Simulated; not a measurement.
# Changing one interface of Cd/AlN/Cd, part 2 of 3

Aim: how does a layer inserted at one face change the conductance of Cd/AlN/Cd? Both electrodes are Cd hcp(0001); the barrier is AlN zinc blende(111) (whole bilayers). In the first transport cell, after relaxation, the nearest pair of electrode and barrier is Cd–N at 2.76 Å, at a slant, at the lower face and Cd–Al at 3.12 Å, at a slant, at the upper one. Added layers are forced onto the same net, whatever their own spacing. All share a net of side 3.071 Å, which strains the lower electrode by +1.4 % and the barrier by -1.3 %, against typed lattice constants near PBE's. The first steps treat the bulk electrodes alone.

PBE DFT, plane waves, PAW files (the session's first sound run).

So far, transmission at the Fermi level (a spin, zone mean): step 4 (transmission over a wide range of energy, inserted clean, atomic planes in the …) 0.00720; step 5 (conductance on a fine mesh, inserted clean, atomic planes in the barrier 6) 0.00753. Also channels of the lower lead: step 4 0.660; step 5 0.706.

### 6. Relaxation, 15 atoms, spin none, start network

This step: PBE DFT, plane waves, PAW files.

System of this step: Cd/1 monolayer of Ta/AlN/Cd. The cell holds 15 atoms: 8 Cd, 1 Ta, 3 N and 3 Al. Its edges and angles: a = 3.071 Å, b = 3.071 Å, c = 45.099 Å, α = 90.0°, β = 90.0°, γ = 120.0°. Vacuum lies along c.

The new interface needs a relaxation of its own, since bond lengths at the faces set the dipole and the overlap. A short slab in vacuum serves: only the barrier and the layers next to it are taken over, and later cells can add or drop layers in the barrier's middle. The dipole correction removes the field that unlike faces would set up across the vacuum.

File input.yaml:

```yaml
crystal:
  lattice:
    - [3.071, 0.0, 0.0]
    - [-1.5355, 2.659564015, 0.0]
    - [0.0, 0.0, 45.0989683546]
  atoms:
    - { symbol: Cd, position: [0.33333333, 0.66666667, 0.1773876497] }
    - { symbol: Cd, position: [0.0, 0.0, 0.2399834263] }
    - { symbol: Cd, position: [0.33333333, 0.66666667, 0.302579203] }
    - { symbol: Cd, position: [0.0, 0.0, 0.3651749797] }
    - { symbol: Ta, position: [0.33333333, 0.66666667, 0.4239761246] }
    - { symbol: "N", position: [0.66666667, 0.33333333, 0.4617876845] }
    - { symbol: Al, position: [0.0, 0.0, 0.4759973073] }
    - { symbol: "N", position: [0.0, 0.0, 0.5186261757] }
    - { symbol: Al, position: [0.33333333, 0.66666667, 0.5328357985] }
    - { symbol: "N", position: [0.33333333, 0.66666667, 0.5754646668] }
    - { symbol: Al, position: [0.66666667, 0.33333333, 0.5896742896] }
    - { symbol: Cd, position: [0.0, 0.0, 0.6348250203] }
    - { symbol: Cd, position: [0.33333333, 0.66666667, 0.697420797] }
    - { symbol: Cd, position: [0.0, 0.0, 0.7600165737] }
    - { symbol: Cd, position: [0.33333333, 0.66666667, 0.8226123503] }
kpoints:
  mp_grid: { grid: [8, 8, 1] }
scf:
  occupations: { method: fermi_dirac, width: 0.1 }
  max_iter: 150
hamiltonian:
  xc: pbe
efield:
  axis: 3
  dipole_correction: true
relax:
  f_tol: 0.04
  max_steps: 60
output:
  forces: true
```

Run with:

```bash
$ dft run input.yaml --threads 4 --pin off --max-ram 10240MiB --backend cpu --events-out ev --progress --plain --runs-dir out
```

Elapsed: 78 s, on 4 threads of Intel Xeon at 2.50GHz (Skylake/Cascade Lake), shared host; peak memory 1.3 GiB; 4.7 min of CPU time.

This run has no spin polarisation although its electron count is odd.

The steps of the relaxation:

```csv
step,energy less that of the first step (eV),largest force component (eV/Å)
1,0.0000,2.2377
2,-0.4605,0.8928
3,-0.6747,0.3076
4,-0.7139,0.0546
5,-0.7216,0.0453
6,-0.7232,0.0322
```

Forces are held to the 6 operations that the run works with; a distortion that breaks them can't arise in this run.

The atoms that moved most (Å):

```csv
atom,dx,dy,dz,length
Cd1,0.000,0.000,0.536,0.536
Cd2,0.000,0.000,0.517,0.517
Cd3,0.000,0.000,0.292,0.292
Cd12,0.000,0.000,0.284,0.284
N6,0.000,0.000,-0.256,0.256
Cd15,0.000,0.000,-0.241,0.241
N8,0.000,0.000,-0.222,0.222
N10,0.000,0.000,-0.220,0.220
```

The relaxed structure:

```cif
data_structure
_symmetry_space_group_name_H-M 'P 1'
_symmetry_Int_Tables_number 1
_cell_length_a 3.0710
_cell_length_b 3.0710
_cell_length_c 45.0990
_cell_angle_alpha 90.000
_cell_angle_beta 90.000
_cell_angle_gamma 120.000
_cell_volume 368.35
loop_
_atom_site_label
_atom_site_type_symbol
_atom_site_fract_x
_atom_site_fract_y
_atom_site_fract_z
_atom_site_occupancy
Cd1 Cd 0.33333 0.66667 0.18927 1
Cd2 Cd 0.00000 0.00000 0.25144 1
Cd3 Cd 0.33333 0.66667 0.30905 1
Cd4 Cd 0.00000 0.00000 0.36643 1
Ta5 Ta 0.33333 0.66667 0.42070 1
N6 N 0.66667 0.33333 0.45611 1
Al7 Al 0.00000 0.00000 0.47267 1
N8 N 0.00000 0.00000 0.51369 1
Al9 Al 0.33333 0.66667 0.52938 1
N10 N 0.33333 0.66667 0.57060 1
Al11 Al 0.66667 0.33333 0.58687 1
Cd12 Cd 0.00000 0.00000 0.64113 1
Cd13 Cd 0.33333 0.66667 0.69788 1
Cd14 Cd 0.00000 0.00000 0.75585 1
Cd15 Cd 0.33333 0.66667 0.81727 1
```

This step gave:

```
free energy  : -78738.3034 eV
Fermi energy : 8.323 eV
```

The largest force component on a free atom ends at 0.032 eV/Å. At one or more of this run's solves the program warned of density in the dipole ramp over its bound, where dipole, forces and levels can be off.

### 7. T(E) of the junction, inserted 1 monolayer of Ta at the left face, gap between the electrodes 12.39 Å

This step: PBE DFT, plane waves, PAW files; ballistic transmission by layer matching between semi-infinite leads.

System of this step: Cd/1 monolayer of Ta/AlN/Cd. The cell holds 29 atoms: 22 Cd, 1 Ta, 3 N and 3 Al. Cell: a = 3.071 Å, b = 3.071 Å, c = 83.772 Å, α = 90.0°, β = 90.0°, γ = 120.0°. Regions: left electrode, 11 atoms (11 Cd); barrier, 7 atoms (1 Ta, 3 N and 3 Al); right electrode, 11 atoms (11 Cd). Vacuum lies along c.

A wide window again for the changed junction, to set beside the clean one.

File input.yaml:

```yaml
crystal:
  lattice:
    - [3.071, 0.0, 0.0]
    - [-1.5355, 2.659564015, 0.0]
    - [0.0, 0.0, 83.7723019882]
  atoms:
    - { symbol: Cd, position: [0.0, 0.0, 0.0835598382] }
    - { symbol: Cd, position: [0.33333333, 0.66666667, 0.1182017469] }
    - { symbol: Cd, position: [0.0, 0.0, 0.1528436556] }
    - { symbol: Cd, position: [0.33333333, 0.66666667, 0.1874855643] }
    - { symbol: Cd, position: [0.0, 0.0, 0.222127473] }
    - { symbol: Cd, position: [0.33333333, 0.66666667, 0.2567693817] }
    - { symbol: Cd, position: [0.0, 0.0, 0.2914112904] }
    - { symbol: Cd, position: [0.33333333, 0.66666667, 0.3260531991] }
    - { symbol: Cd, position: [0.0, 0.0, 0.3606951078] }
    - { symbol: Cd, position: [0.33333333, 0.66666667, 0.3953370165] }
    - { symbol: Cd, position: [0.0, 0.0, 0.4262260152] }
    - { symbol: Ta, position: [0.33333333, 0.66666667, 0.4554396633] }
    - { symbol: "N", position: [0.66666667, 0.33333333, 0.4745047331] }
    - { symbol: Al, position: [0.0, 0.0, 0.4834219686] }
    - { symbol: "N", position: [0.0, 0.0, 0.5055046577] }
    - { symbol: Al, position: [0.33333333, 0.66666667, 0.5139475328] }
    - { symbol: "N", position: [0.33333333, 0.66666667, 0.5361389254] }
    - { symbol: Al, position: [0.66666667, 0.33333333, 0.5448995586] }
    - { symbol: Cd, position: [0.0, 0.0, 0.5741117156] }
    - { symbol: Cd, position: [0.33333333, 0.66666667, 0.6046629835] }
    - { symbol: Cd, position: [0.0, 0.0, 0.6393048922] }
    - { symbol: Cd, position: [0.33333333, 0.66666667, 0.6739468009] }
    - { symbol: Cd, position: [0.0, 0.0, 0.7085887096] }
    - { symbol: Cd, position: [0.33333333, 0.66666667, 0.7432306183] }
    - { symbol: Cd, position: [0.0, 0.0, 0.777872527] }
    - { symbol: Cd, position: [0.33333333, 0.66666667, 0.8125144357] }
    - { symbol: Cd, position: [0.0, 0.0, 0.8471563444] }
    - { symbol: Cd, position: [0.33333333, 0.66666667, 0.8817982531] }
    - { symbol: Cd, position: [0.0, 0.0, 0.9164401618] }
kpoints:
  mp_grid: { grid: [12, 12, 1] }
scf:
  occupations: { method: fermi_dirac, width: 0.1 }
  max_iter: 150
hamiltonian:
  xc: pbe
output:
  transmission:
    kmesh: [12, 12]
    e_range: [-2, 3]
    de: 0.1
    leads: [[4, 6], [23, 25]]
  dos: { projected: true, e_range: [-6, 5], de: 0.05 }
  write_potential: true
  write_density: true
  volumetric_format: npy
  elf: true
```

It took 6.2 min on 4 threads; peak memory 6.1 GiB.

Numbers from this step:

| Property | Result |
| --- | --- |
| free energy | -194300.6518 eV |
| Fermi energy | 10.96 eV |
| transmission at the Fermi level (a spin, zone mean) | 0.001821 |
| channels of the lower lead | 0.6597 |
| channels of the upper lead | 0.6597 |
| potential step in the lower lead | 33.6 meV |
| potential step in the upper lead | 21.2 meV |

One spin. Transmission, zone mean against energy, zero at the Fermi level:

energy (eV), transmission, zone mean and a bar:
```
    -2.00      0.018 #
    -1.80      0.011 #
    -1.50      0.005 
    -1.30      0.002 
    -1.00      0.001 
    -0.80      0.002 
    -0.60      0.002 
    -0.30      0.005 
    -0.10      0.003 
     0.00      0.002 
     0.10      0.005 
     0.40      0.014 #
     0.60      0.010 #
     0.90      0.069 ######
     1.10      0.143 ############
     1.30      0.104 #########
     1.60      0.091 ########
     1.80      0.072 ######
     2.00      0.130 ###########
     2.10      0.143 ############
     2.30      0.092 ########
     2.50      0.107 #########
     2.80      0.205 ##################
     3.00      0.347 ##############################
```

One spin. Open channels, zone mean against energy, zero at the Fermi level:

```csv
energy (eV),lower lead,upper lead
-2.00,0.694,0.694
-1.80,0.757,0.715
-1.50,0.757,0.715
-1.30,0.757,0.757
-1.00,0.799,0.799
-0.80,0.882,0.882
-0.60,0.590,0.590
-0.30,0.507,0.507
-0.10,0.618,0.618
0.00,0.660,0.660
0.10,0.826,0.826
0.40,1.01,0.993
0.60,0.924,0.924
0.90,1.05,1.13
1.10,1.10,1.10
1.30,1.13,1.05
1.60,1.22,1.13
1.80,1.19,1.19
2.00,1.24,1.24
2.30,1.36,1.36
2.50,1.19,1.19
2.80,1.26,1.26
3.00,1.24,1.24
```

Transmission over k1 and k2. At 0.0000 eV from the Fermi level.

Ten even steps from '0' (0.00 × 1e-2) to '9' (2.60 × 1e-2):
```
000000000110
000000000191
000000000011
000010100000
000001100000
200011311000
000000110000
000000101000
011000000000
019100000000
001100000000
200000200000
```
Columns: k1 (b1) from -0.5 to 0.417; rows upwards: k2 (b2) from -0.5 to 0.417.

Open channels of the lower lead over k1 and k2. At 0.0000 eV from the Fermi level.

Ten even steps from '_' (0.00) to '@' (2.00):
```
__________________++++__
++____++++++____++++@@++
++__++++++++++++__++++++
++__++++++++++++++__++__
____++++++++++++++++____
@@____++++++++++++++____
______++++++++++++++++__
++__++__++++++++++++++__
++++++++__++++++++++++__
++++@@++++____++++++____
____++++________________
@@__++++++__@@__++++++__
```
Columns: k1 (b1) from -0.5 to 0.417; rows upwards: k2 (b2) from -0.5 to 0.417.

Projected DOS an atom over height of the atomic layer and energy from the Fermi level. Layers: Cd Cd Cd Cd Cd Cd Cd Cd Cd Cd Cd Ta N Al N Al N Al Cd Cd Cd Cd Cd Cd Cd Cd Cd Cd Cd; projections on atoms miss part of the total, and the computed bands can run out at the top of the range; a column is the mean of 2 neighbouring layers, the last of those left over.

Values in states/eV, 22 rows by 15 columns, each cell a mean:
```
0.02 0.03 0.03 0.03 0.03 0.27 0.21 0.15 0.23 0.05 0.03 0.03 0.02 0.03 0.02
0.03 0.04 0.04 0.03 0.04 0.40 0.21 0.20 0.28 0.06 0.03 0.04 0.04 0.04 0.03
0.04 0.03 0.04 0.04 0.04 0.44 0.26 0.29 0.26 0.06 0.04 0.03 0.03 0.03 0.04
0.05 0.04 0.04 0.04 0.04 0.48 0.26 0.37 0.28 0.08 0.05 0.05 0.04 0.05 0.06
0.06 0.05 0.06 0.06 0.06 0.80 0.24 0.20 0.21 0.09 0.06 0.05 0.06 0.06 0.06
0.09 0.09 0.09 0.08 0.08 0.97 0.27 0.12 0.20 0.11 0.08 0.09 0.09 0.09 0.09
0.11 0.11 0.11 0.11 0.12 0.96 0.37 0.15 0.16 0.14 0.11 0.11 0.11 0.11 0.12
0.14 0.13 0.13 0.13 0.17 0.72 0.35 0.15 0.18 0.17 0.15 0.14 0.13 0.14 0.16
0.17 0.17 0.18 0.17 0.21 0.63 0.17 0.07 0.15 0.13 0.19 0.16 0.18 0.16 0.18
0.15 0.17 0.18 0.18 0.14 0.44 0.06 0.03 0.16 0.10 0.15 0.18 0.18 0.15 0.15
0.09 0.09 0.08 0.09 0.07 0.58 0.05 0.02 0.15 0.11 0.08 0.08 0.08 0.09 0.08
0.15 0.14 0.14 0.13 0.11 0.57 0.04 0.02 0.17 0.13 0.14 0.14 0.14 0.14 0.14
0.19 0.16 0.17 0.17 0.15 0.48 0.04 0.02 0.16 0.15 0.18 0.18 0.17 0.18 0.21
0.21 0.22 0.22 0.22 0.21 0.72 0.08 0.02 0.15 0.19 0.22 0.23 0.23 0.23 0.24
0.25 0.24 0.24 0.23 0.23 0.77 0.11 0.03 0.14 0.20 0.23 0.23 0.24 0.23 0.25
0.26 0.26 0.26 0.25 0.23 0.44 0.06 0.05 0.52 0.24 0.25 0.26 0.26 0.26 0.26
0.27 0.26 0.25 0.26 0.25 0.31 0.05 0.12 0.57 0.24 0.26 0.26 0.26 0.27 0.28
0.28 0.25 0.25 0.25 0.26 0.21 0.06 0.61 0.65 0.21 0.22 0.23 0.24 0.25 0.27
0.25 0.23 0.23 0.23 0.22 0.18 0.08 0.57 0.63 0.17 0.23 0.23 0.23 0.23 0.27
0.23 0.21 0.23 0.22 0.24 0.21 0.18 0.89 0.81 0.20 0.24 0.23 0.23 0.21 0.25
0.20 0.20 0.20 0.21 0.21 0.26 0.60 0.64 0.36 0.16 0.21 0.20 0.21 0.19 0.22
0.18 0.20 0.20 0.19 0.16 0.25 0.70 0.70 0.51 0.18 0.19 0.19 0.19 0.19 0.19
```
Columns: height of the atomic layer (Å) from 8.45 to 76.8 (not evenly spaced); rows upwards: energy from the Fermi level (eV) from -6 to 5.

Electrostatic potential energy in the ca plane at fractional y = 0.667, with atoms of Cd and Ta and Al and N within 0.2 Å of it. With pseudopotentials it is smooth inside the atoms' cores, unlike the true potential.

Values in eV, 5 rows by 16 columns, each cell a mean:
```
  9  12  10  12   2   2  11   8   8   0   5  10   9  11   4   4
 11  10   2  10   6   6   8  -3   6   4   7   8   3  10   6   7
 12   0 -17   4  12  11  -5 -36  -3   9   9   1  -3  -4 -16  11
 13  -2 -20   2  12  12  -9 -40  -6   9  10   0   0 -10 -26  12
 11   7  -6   8   8   8   4 -15   4   6   8   6  -2   8   3   9
```
Columns run along c (16.0 Å, from fractional 0.37 to 0.56 of the cell; values clipped at the 3rd and 97th percentile), rows up along a (3.1 Å). Atoms in or near the plane, at fractional coordinates: Cd at (0.40, 0.33), Ta at (0.46, 0.33), Al at (0.51, 0.33), N at (0.54, 0.33).

Valence density in the ca plane at fractional y = 0.667, with atoms of Cd and Ta and Al and N within 0.2 Å of it. It is the smooth field of the valence electrons, not physical close to the nuclei.

Values in e/Å³, 5 rows by 16 columns, each cell a mean:
```
 0  0  0  0  1  1  0  0  0  1  0  0  0  0  0  0
 0  0  1  0  0  0  0  1  0  0  0  0  0  0  0  0
 0  1 10  1  0  0  1  4  1  0  0  0  0  1  2  0
 0  2 15  1  0  0  1  4  1  0  0  0  0  1  3  0
 0  0  2  0  0  0  0  2  0  0  0  0  0  0  1  0
```
Columns run along c (16.0 Å, from fractional 0.37 to 0.56 of the cell), rows up along a (3.1 Å). Atoms in or near the plane, at fractional coordinates: Cd at (0.40, 0.33), Ta at (0.46, 0.33), Al at (0.51, 0.33), N at (0.54, 0.33).

ELF in the ca plane at fractional y = 0.667, with atoms of Cd and Ta and Al and N within 0.2 Å of it. It is the smooth field of the valence electrons, not physical close to the nuclei.

Ten even steps from '0' (0.02) to '9' (0.86), each cell a mean:
```
22222221123223443223688732467873112332245422
22222221123223444323689732468873101222245422
12222122122223223311467521357862136787433322
13454212222232147862133211134310389999521222
24796422333343385375111100011000598458610112
24797422333343484276111100010000598348610112
13565312222232257873122211134310489899521222
12232122122223223421356521357762246887423322
```
Columns run along c (16.0 Å, from fractional 0.38 to 0.57 of the cell), rows up along a (3.1 Å). Atoms in or near the plane, at fractional coordinates: Cd at (0.40, 0.33), Ta at (0.46, 0.33), Al at (0.51, 0.33), N at (0.54, 0.33).

At the Fermi level the transmission is 0.0018, as a zone mean for one spin on this coarse mesh. In the worse lead the potential repeats within 34 meV, which the program flags as too much for a lead, so G carries that doubt.

### 8. Conductance, inserted 1 monolayer of Ta at the left face, gap between the electrodes 12.39 Å

The conductance of the changed junction, on the mesh and energies of the first conductance run.

input.yaml, as its differences from that of step 7:

```diff
@@ -44,10 +44,5 @@
   transmission:
-    kmesh: [12, 12]
-    e_range: [-2, 3]
-    de: 0.1
+    kmesh: [30, 30]
+    e_range: [-0.26, 0.27]
+    de: 0.0375
     leads: [[4, 6], [23, 25]]
-  dos: { projected: true, e_range: [-6, 5], de: 0.05 }
-  write_potential: true
-  write_density: true
-  volumetric_format: npy
-  elf: true
```

Run time: 7 min. Hardware: 4 threads; peak memory 5.1 GiB.

Numbers from this step:

```
transmission at the Fermi level (a spin, zone mean) : 0.002852
channels of the lower lead                          : 0.6989
channels of the upper lead                          : 0.6989
ballistic conductance of the lower lead             : 6.68e14 S/m²
junction conductance                                : 3.01e12 S/m²
error estimates by source, in the log's order       : 0, 0.6, 36.8, 72.3, 1.9 %
resistance-area product beyond the leads            : 0.3302 Ω um²
```

One spin. Transmission, zone mean against energy, zero at the Fermi level:

```csv
energy (eV),"transmission, zone mean"
-0.260,0.00481
-0.223,0.00257
-0.185,0.00269
-0.147,0.00240
-0.110,0.00495
-0.072,0.00340
-0.035,0.00201
0.003,0.00285
0.040,0.00318
0.077,0.00444
0.115,0.00399
0.152,0.00507
0.190,0.0124
0.228,0.00683
0.265,0.00755
```

One spin. The open channels, zone mean by energy, zero at the Fermi level:

```csv
energy (eV),lower lead,upper lead
-0.260,0.641,0.641
-0.223,0.634,0.641
-0.185,0.654,0.668
-0.147,0.688,0.681
-0.110,0.652,0.639
-0.072,0.666,0.666
-0.035,0.712,0.726
0.003,0.699,0.699
0.040,0.712,0.699
0.077,0.726,0.726
0.115,0.706,0.706
0.152,0.772,0.746
0.190,0.786,0.786
0.228,0.799,0.799
0.265,0.799,0.799
```

Transmission over k1 and k2. At 0.0025 eV from the Fermi level.

Ten even steps from '_' (0.0000) to '@' (0.0589), each cell a mean:
```
____________________________________________......__________
____________________________________________........________
________________________________________________****..______
____________________________________________....++++%%__..__
______________________________________________....----__....
__________________________________________________..____..__
____________________________________________________________
____________________________________________________________
________________________@@____@@____________________________
____________________________________________________________
..______________________@@__......__@@______________________
______________________________....__________________________
______________________________##____##______________________
______________________________--____--______________________
____________________________________________________________
____..____..________________________________________________
__....__..::....____________________________________________
____..__%%**--....__________________________________________
________--##%%______________________________________________
__________......____________________________________________
__________........__________________________________________
..__________________________________________________________
```
Columns: k1 (b1) from -0.5 to 0.467; rows upwards: k2 (b2) from -0.5 to 0.467.

G = 3.0e12 S/m² (1/G = 0.332 Ω µm²), 0.45 times the clean junction. The largest error estimate is 72 %, from the leads' potential steps. In the worse lead the potential repeats within 34 meV, which the program flags as too much for a lead, so G carries that doubt.

[end of part 2 of 3]

[Logs are printed without paths, hosts, clocks, repeated set-up lines and the standing remarks that a program may print on its own settings, such as how far it seeks lower states.]

[Hosts, paths, dates, database ids (printed as entryN), source tags and the programs' standing remarks are cut or masked in the printed files.]
